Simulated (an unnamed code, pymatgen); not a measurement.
# What cell gives these lines?

A single-phase powder gives the lines below with Cu Kα1 X-rays, λ = 1.54056 Å. It contains Mo and Ti.

The pattern is calculated, not measured: kinematic powder X-ray diffraction, neutral independent atoms without anomalous dispersion, Lorentz-polarisation factor of an unpolarised beam without monochromator (pymatgen; isotropic B of 0.77 Å² (Mo) and 0.89 Å² (Ti)). Listed are lines of intensity 1 or more between 10° and 70°.

2θ in degrees (relative intensity): 19.176 (7.0), 25.420 (14), 33.476 (3.5), 37.607 (5.1), 38.865 (100), 38.917 (25), 48.069 (25), 52.212 (1.9), 52.253 (1.9), 55.151 (3.2), 55.231 (1.6), 62.584 (2.2), 63.494 (19)

Q: What are the crystal system, the lattice parameters and the possible space groups?

The lines index on tetragonal axes, where 1/d² = (h² + k²)/a² + l²/c². Least squares over the listed lines gives 1/a² = 0.069895 and 1/c² = 0.011689 Å⁻².

| 2θ (°) | 1/d² obs | hkl | 1/d² calc |
| --- | --- | --- | --- |
| 19.176 | 0.04676 | 002 | 0.04676 |
| 25.420 | 0.08159 | 101 | 0.08158 |
| 33.476 | 0.13979 | 110 | 0.13979 |
| 37.607 | 0.17510 | 103 | 0.17510 |
| 38.865 | 0.18655 | 112 | 0.18655 |
| 38.917 | 0.18703 | 004 | 0.18703 |
| 48.069 | 0.27958 | 200 | 0.27958 |
| 52.212 | 0.32634 | 202 | 0.32634 |
| 52.253 | 0.32682 | 114 | 0.32682 |
| 55.151 | 0.36117 | 211 | 0.36117 |
| 55.231 | 0.36213 | 105 | 0.36213 |
| 62.584 | 0.45468 | 213 | 0.45468 |
| 63.494 | 0.46661 | 204 | 0.46661 |

Cell: a = 3.7825 Å, c = 9.2492 Å; volume 132.3 Å³.

All indices obey h+k+l=2n, so the lattice is body-centred (I). The space group sets no further condition on zones or rows. Absences alone leave I4, I-4, I4/m, I422, I4mm, I-4m2, I-42m and I4/mmm; intensities must choose among them.

The lines alone don't give the cell's content. In the model, 2 formula units of Ti3Mo fill the cell, 16.5 Å³ a site, density 6.01 g/cm³.

Structure used (Ti3Mo, I4/mmm (no. 139)):

```csv
site,atom,x,y,z
2a,Mo,0,0,0
2b,Ti,1/2,1/2,0
4d,Ti,1/2,0,1/4
```

The structure is made up (other elements in a known structure type) and was relaxed with DFT (PBE) in that symmetry; it need not be stable.

Wall times of the underlying runs (Ti3Mo), all on 4 threads of AMD EPYC 7R13 (Zen 3), shared host:

| program | run | level | atoms | k-mesh | cutoff | wall time |
| --- | --- | --- | --- | --- | --- | --- |
| pymatgen | X-ray powder pattern | – | – | – | – | 3.4 s |
| unnamed code | cell relaxation | PBE | 4 | 9×9×9 | 420 eV | 20 s |

[Logs are printed without paths, hosts, clocks, repeated set-up lines and the standing remarks that a program may print on its own settings, such as how far it seeks lower states.]

[A formula made up here can match a known compound.]
